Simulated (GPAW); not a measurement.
Entries from a set of simulations; values are calculated unless marked as measured.

```
! title: A Pb chain with an O atom bridging one bond: converging a transmission
! method: GPAW LCAO, PAW setups; Landauer transmission from Green's functions with principal layers (ASE), zero bias (and 1 further level or step)
! program: GPAW 26.7.0
! settings of one run: szp(dzp) basis, LDA, grid spacing 0.18 Å, smearing width 0.1 eV, energies (-2, 2, 0.05) eV, broadening 0.0001 eV, 1×1×3 SCF mesh, 13 k-points along the leads, period 8.7 Å, temperature 500 K, bias (0.1, 0.2, 0.5, 1, 1.5, 2) V
! cost: 19 runs, 14 min in all on 2 threads of Intel Xeon Platinum 8559C (Emerald Rapids), shared host (the runs of this entry)
! notes: The geometry was built from estimated bond lengths and not relaxed, so the numbers describe this model structure. Spin-orbit coupling is left out, which matters for the heavy atoms here. The currents use the zero-bias T(E) throughout, which holds only while the bias is small against the distance to the nearest feature.
! conductance at the base settings: 0.983 G₀
! range over the grid spacing (0.14 to 0.3 Å): 0.981 to 1.01 G₀
! range over the energy step (0.0125 to 0.2 eV): 0.980 to 0.983 G₀
! range over the width of the vacuum box (5 to 13 Å): 0.979 to 1.29 G₀
! range over the smearing (0.01 to 0.4 eV): 0.893 to 0.983 G₀
CELL_PARAMETERS angstrom
9.00000 0.00000 0.00000
0.00000 9.00000 0.00000
0.00000 0.00000 29.20000
ATOMIC_POSITIONS crystal
Pb 0.50000 0.50000 0.04966
Pb 0.50000 0.50000 0.14897
Pb 0.50000 0.50000 0.24829
Pb 0.50000 0.50000 0.34760
Pb 0.50000 0.50000 0.44692
O 0.63331 0.50000 0.50000
Pb 0.50000 0.50000 0.55308
Pb 0.50000 0.50000 0.65240
Pb 0.50000 0.50000 0.75171
Pb 0.50000 0.50000 0.85103
Pb 0.50000 0.50000 0.95034
```

[Logs are printed without paths, hosts, clocks, repeated set-up lines and the standing remarks that a program may print on its own settings, such as how far it seeks lower states.]

[Hosts, paths, dates, database ids (printed as entryN), source tags and the programs' standing remarks are cut or masked in the printed files.]
